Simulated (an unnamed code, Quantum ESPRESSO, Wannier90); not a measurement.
# zigzag Nb chain, bond 2.35 Å, width 1.2 Å: Wannier functions and conductance, part 3 of 5

Wanted: localised orbitals and the quantum conductance of this wire: zigzag Nb chain, bond 2.35 Å, width 1.2 Å.

Quantum ESPRESSO 7.5 and Wannier90 3.1.0; plane-wave DFT, LDA, GBRV ultrasoft pseudopotentials; cross-check by the unnamed code with PAW datasets.

So far. Step 2 (SCF with pw.x): The run needed 12 iterations to bring the estimated error under 1e-07 Ry; the largest force on any atom, held or free, is 0.07 eV/Å.

## 6. Wannier functions and transport

Level of this step: maximally localised Wannier functions and ballistic conductance; plane-wave DFT, LDA, GBRV ultrasoft pseudopotentials (Wannier90).

After disentangling and localising, transport_mode = bulk builds principal layers from hoppings within dist_cutoff and counts open channels.

The input, wan.win:

```
num_wann = 18
num_bands = 37
num_iter = 200
num_print_cycles = 20
conv_tol = 1e-8
conv_window = 5
guiding_centres = true
dis_num_iter = 1500
dis_conv_tol = 1e-8
dis_win_min = -11.8663
dis_win_max = 8.1337
dis_froz_max = 0.6337
search_shells = 120
fermi_energy = -0.8663

transport = true
transport_mode = bulk
one_dim_axis = z
dist_cutoff = 16.06
dist_cutoff_mode = one_dim
tran_win_min = -4.0
tran_win_max = 2.0
tran_energy_step = 0.02

bands_plot = true
bands_num_points = 96
begin kpoint_path
G 0.0 0.0 0.0 Z 0.0 0.0 0.5
end kpoint_path

begin projections
Nb:s;p;d
end projections

begin unit_cell_cart
ang
  9.0000000000 0.0000000000 0.0000000000
  0.0000000000 8.0000000000 0.0000000000
  0.0000000000 0.0000000000 4.0410394702
end unit_cell_cart

begin atoms_frac
  Nb -0.0666666667 0.0000000000 0.0000000000
  Nb 0.0666666667 0.0000000000 0.5000000000
end atoms_frac

mp_grid = 1 1 8
begin kpoints
  0.0 0.0 0.0000000000
  0.0 0.0 0.1250000000
  0.0 0.0 0.2500000000
  0.0 0.0 0.3750000000
  0.0 0.0 0.5000000000
  0.0 0.0 0.6250000000
  0.0 0.0 0.7500000000
  0.0 0.0 0.8750000000
end kpoints
```

Command:

```
OMP_NUM_THREADS=1 wannier90.x wan > wan.run.log
```

Log:

```text
[banner, memory and clock lines left out]
+---------------------------------------------------+
             |                                                   |
             |                   WANNIER90                       |
             |                                                   |
             +---------------------------------------------------+
             |                                                   |
             |        Welcome to the Maximally-Localized         |
             |        Generalized Wannier Functions code         |
             |                             |
             |                                                   |
             |                                                   |
             |  Wannier90 Developer Group:                       |
             |    Giovanni Pizzi    (EPFL)                       |
             |    Valerio Vitale    (Cambridge)                  |
             |    David Vanderbilt  (Rutgers University)         |
             |    Nicola Marzari    (EPFL)                       |
             |    Ivo Souza         (Universidad del Pais Vasco) |
             |    Arash A. Mostofi  (Imperial College London)    |
             |    Jonathan R. Yates (University of Oxford)       |
             |                                                   |
             |  For the full list of Wannier90 3.x authors,      |
             |  please check the code documentation and the      |
             |  README on the GitHub page of the code            |
             |                                                   |
             |                                                   |
             |                                                   |
             |  [ref] "Wannier90 as a community code:            |
             |        new features and applications",            |
             |        165902 (2020).                             |
             |            |
             |                                                   |
             |  in any publications arising from the use of      |
             |                                                   |
             |  [ref] "Maximally Localized Generalised Wannier   |
             |         Functions for Composite Energy Bands"     |
             |         N. Marzari and D. Vanderbilt              |
             |         Phys. Rev. B 56 12847 (1997)              |
             |                                                   |
             |  [ref] "Maximally Localized Wannier Functions     |
             |         for Entangled Energy Bands"               |
             |         I. Souza, N. Marzari and D. Vanderbilt    |
             |         Phys. Rev. B 65 035109 (2001)             |
             |                                                   |
             |                                                   |
             | Copyright (c) 1996-2020                           |
             |        The Wannier90 Developer Group and          |
             |        individual contributors                    |
             |                                                   |
             |      Release: 3.1.0        5th March    2020      |
             |                                                   |
             | This program is free software; you can            |
             | redistribute it and/or modify it under the terms  |
             | of the GNU General Public License as published by |
             | the Free Software Foundation; either version 2 of |
             | the License, or (at your option) any later version|
             |                                                   |
             | This program is distributed in the hope that it   |
             | will be useful, but WITHOUT ANY WARRANTY; without |
             | even the implied warranty of MERCHANTABILITY or   |
             | FITNESS FOR A PARTICULAR PURPOSE. See the GNU     |
             | General Public License for more details.          |
             |                                                   |
             | You should have received a copy of the GNU General|
             | Public License along with this program; if not,   |
             | write to the Free Software Foundation, Inc.,      |
             | 675 Mass Ave, Cambridge, MA 02139, USA.           |
             |                                                   |
             +---------------------------------------------------+
[date or host left out]
             +---------------------------------------------------+

 ******************************************************************************
 * -> Using CODATA 2006 constant values                                       *
 *    (                      *
 * -> Using Bohr value from CODATA                                            *
 ******************************************************************************

 Running in serial (with parallel executable)

                                    ------
                                    SYSTEM
                                    ------

                              Lattice Vectors (Ang)
                    a_1     9.000000   0.000000   0.000000
                    a_2     0.000000   8.000000   0.000000
                    a_3     0.000000   0.000000   4.041039

                   Unit Cell Volume:     290.95484  (Ang^3)

                        Reciprocal-Space Vectors (Ang^-1)
                    b_1     0.698132   0.000000   0.000000
                    b_2     0.000000   0.785398   0.000000
                    b_3     0.000000   0.000000   1.554844

 *----------------------------------------------------------------------------*
 |   Site       Fractional Coordinate          Cartesian Coordinate (Ang)     |
 +----------------------------------------------------------------------------+
 | Nb   1  -0.06667   0.00000   0.00000   |   -0.60000   0.00000   0.00000    |
 | Nb   2   0.06667   0.00000   0.50000   |    0.60000   0.00000   2.02052    |
 *----------------------------------------------------------------------------*
                                ------------
                                K-POINT GRID
                                ------------

             Grid size =  1 x  1 x  8      Total points =    8

 *---------------------------------- MAIN ------------------------------------*
 |  Number of Wannier Functions               :                18             |
 |  Number of Objective Wannier Functions     :                18             |
 |  Number of input Bloch states              :                37             |
[...]
40    -0.492E-01     1.2984384385       41.4595221788       2.03  <-- CONV
        O_D=      0.0720994 O_OD=      8.7058844 O_TOT=     41.4595222 <-- SPRD
 Delta: O_D= -0.4378300E-02 O_OD= -0.4477533E-01 O_TOT= -0.4915363E-01 <-- DLTA
 Cycle:     60
[...]
Sum of centres and spreads (  2.145898, -1.533908, 12.123432 )    40.93591493

     60    -0.957E-02     0.3746469346       40.9359149279       2.07  <-- CONV
        O_D=      0.0667149 O_OD=      8.1876617 O_TOT=     40.9359149 <-- SPRD
 Delta: O_D= -0.1789946E-02 O_OD= -0.7780095E-02 O_TOT= -0.9570041E-02 <-- DLTA
 Cycle:     80
[...]
Sum of centres and spreads (  2.160425, -1.812185, 12.123352 )    40.84754660

     80    -0.221E-02     0.1518022778       40.8475466030       2.10  <-- CONV
        O_D=      0.0643902 O_OD=      8.1016180 O_TOT=     40.8475466 <-- SPRD
 Delta: O_D= -0.1247704E-03 O_OD= -0.2082457E-02 O_TOT= -0.2207227E-02 <-- DLTA
 Cycle:    100
[...]
Sum of centres and spreads (  2.151880,  6.099323, 12.123325 )    40.82276941

    100    -0.100E-02     0.1666871224       40.8227694123       2.14  <-- CONV
        O_D=      0.0630258 O_OD=      8.0782053 O_TOT=     40.8227694 <-- SPRD
 Delta: O_D= -0.1818307E-03 O_OD= -0.8207356E-03 O_TOT= -0.1002566E-02 <-- DLTA

 Writing checkpoint file wan.chk... done

 Cycle:    120
[...]
Sum of centres and spreads (  2.146192,  6.071891, 12.123505 )    40.80256106

    120    -0.882E-03     0.1097480354       40.8025610639       2.18  <-- CONV
        O_D=      0.0631393 O_OD=      8.0578834 O_TOT=     40.8025611 <-- SPRD
 Delta: O_D= -0.2645572E-03 O_OD= -0.6178276E-03 O_TOT= -0.8823849E-03 <-- DLTA
 Cycle:    140
[...]
Sum of centres and spreads (  2.140675,  6.062135, 12.123680 )    40.78165625

    140    -0.129E-02     0.1144824628       40.7816562487       2.21  <-- CONV
        O_D=      0.0631198 O_OD=      8.0369981 O_TOT=     40.7816562 <-- SPRD
 Delta: O_D=  0.1160005E-04 O_OD= -0.1297348E-02 O_TOT= -0.1285748E-02 <-- DLTA
 Cycle:    160
[...]
Sum of centres and spreads (  2.135270,  6.054818, 12.123685 )    40.75948782

    160    -0.106E-02     0.1703362936       40.7594878206       2.25  <-- CONV
        O_D=      0.0621631 O_OD=      8.0157864 O_TOT=     40.7594878 <-- SPRD
 Delta: O_D= -0.1766228E-03 O_OD= -0.8803432E-03 O_TOT= -0.1056966E-02 <-- DLTA
 Cycle:    180
[...]
Sum of centres and spreads (  2.129937,  6.055938, 12.123933 )    40.73783189

    180    -0.942E-03     0.1123476447       40.7378318893       2.28  <-- CONV
        O_D=      0.0622636 O_OD=      7.9940299 O_TOT=     40.7378319 <-- SPRD
 Delta: O_D= -0.2995236E-03 O_OD= -0.6427679E-03 O_TOT= -0.9422914E-03 <-- DLTA
 Cycle:    200
[...]
Sum of centres and spreads (  2.124638,  6.058877, 12.124174 )    40.71838495

    200    -0.110E-02     0.1078602550       40.7183849476       2.32  <-- CONV
        O_D=      0.0621268 O_OD=      7.9747197 O_TOT=     40.7183849 <-- SPRD
 Delta: O_D= -0.3726073E-05 O_OD= -0.1099830E-02 O_TOT= -0.1103556E-02 <-- DLTA

 Writing checkpoint file wan.chk... done

 Final State
[...]
WF centre and spread   11  (  3.959888,  1.658789,  0.000221 )     3.96222343
  WF centre and spread   12  (  1.905405, -0.711641,  2.289554 )     2.57691946
  WF centre and spread   13  (  1.171150,  1.431591,  2.064259 )     3.01218404
  WF centre and spread   14  (  0.509705, -0.026092,  2.068758 )     1.43296680
  WF centre and spread   15  (  1.050695, -0.037798,  1.650002 )     2.07550263
  WF centre and spread   16  (  0.631092,  0.066334,  2.003774 )     1.44554344
  WF centre and spread   17  (  0.637422, -0.416703,  2.025296 )     1.74251630
  WF centre and spread   18  (  0.551058,  0.139238,  2.039335 )     1.39243976
  Sum of centres and spreads (  2.124638,  6.058877, 12.124174 )    40.71838495

         Spreads (Ang^2)       Omega I      =    32.681538374
        ================       Omega D      =     0.062126839
                               Omega OD     =     7.974719734
    Final Spread (Ang^2)       Omega Total  =    40.718384948

 Writing checkpoint file wan.chk... done

 *---------------------------------------------------------------------------*
 |                               PLOTTING                                    |
 *---------------------------------------------------------------------------*

 Translated centres
    translation centre in fractional coordinate:  0.000000  0.000000  0.250000
  WF centre     1  ( -0.036383, -0.150694,  3.005824 )
  WF centre     2  ( -1.493495,  3.993992,  2.022216 )
  WF centre     3  ( -1.901029, -0.951932,  0.071120 )
  WF centre     4  ( -1.575491,  1.229813,  0.048451 )
  WF centre     5  ( -0.463230, -0.059634,  0.025269 )
  WF centre     6  ( -1.008935, -0.000247, -0.130808 )
  WF centre     7  ( -0.632753,  0.039987, -0.015502 )
  WF centre     8  ( -0.632494, -0.119913,  0.002785 )
  WF centre     9  ( -0.502817,  0.132338,  0.003394 )
  WF centre    10  ( -0.045152, -0.158552,  1.032306 )
  WF centre    11  (  3.959888,  1.658789,  0.000221 )
  WF centre    12  (  1.905405, -0.711641,  2.289554 )
  WF centre    13  (  1.171150,  1.431591,  2.064259 )
  WF centre    14  (  0.509705, -0.026092,  2.068758 )
  WF centre    15  (  1.050695, -0.037798,  1.650002 )
  WF centre    16  (  0.631092,  0.066334,  2.003774 )
  WF centre    17  (  0.637422, -0.416703,  2.025296 )
  WF centre    18  (  0.551058,  0.139238,  2.039335 )

 Calculating interpolated band-structure

 *---------------------------------------------------------------------------*
 |                              TRANSPORT                                    |
 *---------------------------------------------------------------------------*

 Calculation of Quantum Conductance and DoS: bulk mode

 Maximum imaginary part of the real-space Hamiltonian:     0.061825

     Maximum real part of the real-space Hamiltonian at each lattice point
            Lattice point R           Max |H_ij(R)|
                  -5                     0.000000
                  -4                     0.010342
                  -3                     0.027634
                  -2                     0.192512
                  -1                     1.535909
                   0                     4.202226
                   1                     1.535909
                   2                     0.192512
                   3                     0.027634
                   4                     0.010342
                   5                     0.000000

 Number of unit cells inside the principal layer:     4
 Number of Wannier Functions inside the principal layer:    72

 Calculating quantum conductance and density of states... done

 All done: wannier90 exiting
[key lines of the parts left out:]
|  Fermi energy (eV)                         :            -0.866             |
```

This step gave:

| Quantity | Value |
| --- | --- |
| lead channels at the Fermi level, one spin | 4.998 |
| total spread | 40.72 Å² |
| gauge-invariant spread | 32.68 Å² |
| largest misfit to plane-wave levels between mesh points, inside the frozen window | 0.01635 eV |

Per spin. Quantum conductance of the perfect wire, open channels against energy, zero at the Fermi level:

```
energy (eV)  quantum conductance of the perfect wire, open channels
     -2.600                                                  5.3e-7
     -2.400                                                    2.00
     -2.200                                                    3.00
     -2.000                                                       3
     -1.800                                                    3.00
     -1.600                                                    4.00
     -1.400                                                    4.00
     -1.200                                                    3.00
     -1.020                                                    3.00
     -0.800                                                    2.00
     -0.600                                                       2
     -0.400                                                       2
     -0.200                                                       3
      0.000                                                    5.00
      0.200                                                    4.00
      0.400                                                       5
      0.600                                                       5
      0.800                                                    5.00
      1.000                                                       4
      1.200                                                       4
      1.400                                                    3.98
      1.600                                                    2.00
      1.800                                                    2.00
      2.000                                                       2
```

Wannier functions:

```
no.     x (Å)     y (Å)     z (Å)  spread (Å²)
  1  -0.03638   -0.1507    -1.035        2.918
  2    -1.494     3.994    -2.019        3.604
  3    -1.901   -0.9519   0.07112        2.809
  4    -1.575      1.23   0.04845        2.999
  5   -0.4632  -0.05963   0.02527        1.554
  6    -1.009  -2.47e-4   -0.1308        1.993
  7   -0.6328   0.03999   -0.0155        1.446
  8   -0.6325   -0.1199  0.002785        1.408
  9   -0.5028    0.1323  0.003394        1.479
 10  -0.04515   -0.1586     1.032        2.869
 11      3.96     1.659   2.21e-4        3.962
 12     1.905   -0.7116      2.29        2.577
 13     1.171     1.432     2.064        3.012
 14    0.5097  -0.02609     2.069        1.433
 15     1.051   -0.0378      1.65        2.075
 16    0.6311   0.06633     2.004        1.446
 17    0.6374   -0.4167     2.025        1.743
 18    0.5511    0.1392     2.039        1.392
```

The electronic bands at the labelled points (eV, zero at the Fermi level; # counts the bands kept):

```
  point     #2     #3     #4     #5    #6    #7    #8    #9
      Γ  -1.76  -1.38  -0.96  -0.32  0.11  0.24  0.90  1.63
halfway  -1.64  -1.48  -0.89  -0.53  0.07  0.55  1.16  1.46
      Z  -2.20  -1.42  -1.42   0.42  0.42  0.61  0.61  2.18
```

Bands and channels are those of the Wannier model: bands that were not projected, and all outside the frozen window, are missing or only approximate.

Disentanglement stopped at its cap on iterations, so these spreads are not final.

At least 2 of the functions sit far from every atom, off the bonds: the outer window has let in states of the vacuum, so the basis is not the atomic one that was projected.

## 7. Neighbour list from wannier90 -pp, with dis_froz_max − E_F = -2.0

How much does a setting matter? One run is repeated with a change.

wan_w.win is the input of step 6 with these lines changed:

```diff
@@ -11,3 +11,3 @@
 dis_win_max = 8.1337
-dis_froz_max = 0.6337
+dis_froz_max = -2.8663
 search_shells = 120
```

Command:

```
OMP_NUM_THREADS=1 wannier90.x -pp wan_w > wan_w.pp.log
```

## 8. Overlaps and projections

The same post-processing, on the changed run.

The input, wan_w.p2w.in:

```
&inputpp
  prefix = 'nscf'
  outdir = './out'
  seedname = 'wan_w'
  write_mmn = .true.
  write_amn = .true.
  write_unk = .false.
/
```

Command:

```
OMP_NUM_THREADS=1 mpirun -n 2 pw2wannier90.x -in wan_w.p2w.in > wan_w.p2w.out
```

(Continued in part 4 of 5.)

[Logs are printed without paths, hosts, clocks, repeated set-up lines and the standing remarks that a program may print on its own settings, such as how far it seeks lower states.]

[Hosts, paths, dates, database ids (printed as entryN), source tags and the programs' standing remarks are cut or masked in the printed files.]

[Maps of the electrostatic potential energy from the unnamed code leave out the sawtooth potential of an applied field or a dipole correction, so their vacuum need not be flat; planar profiles and work functions include it.]
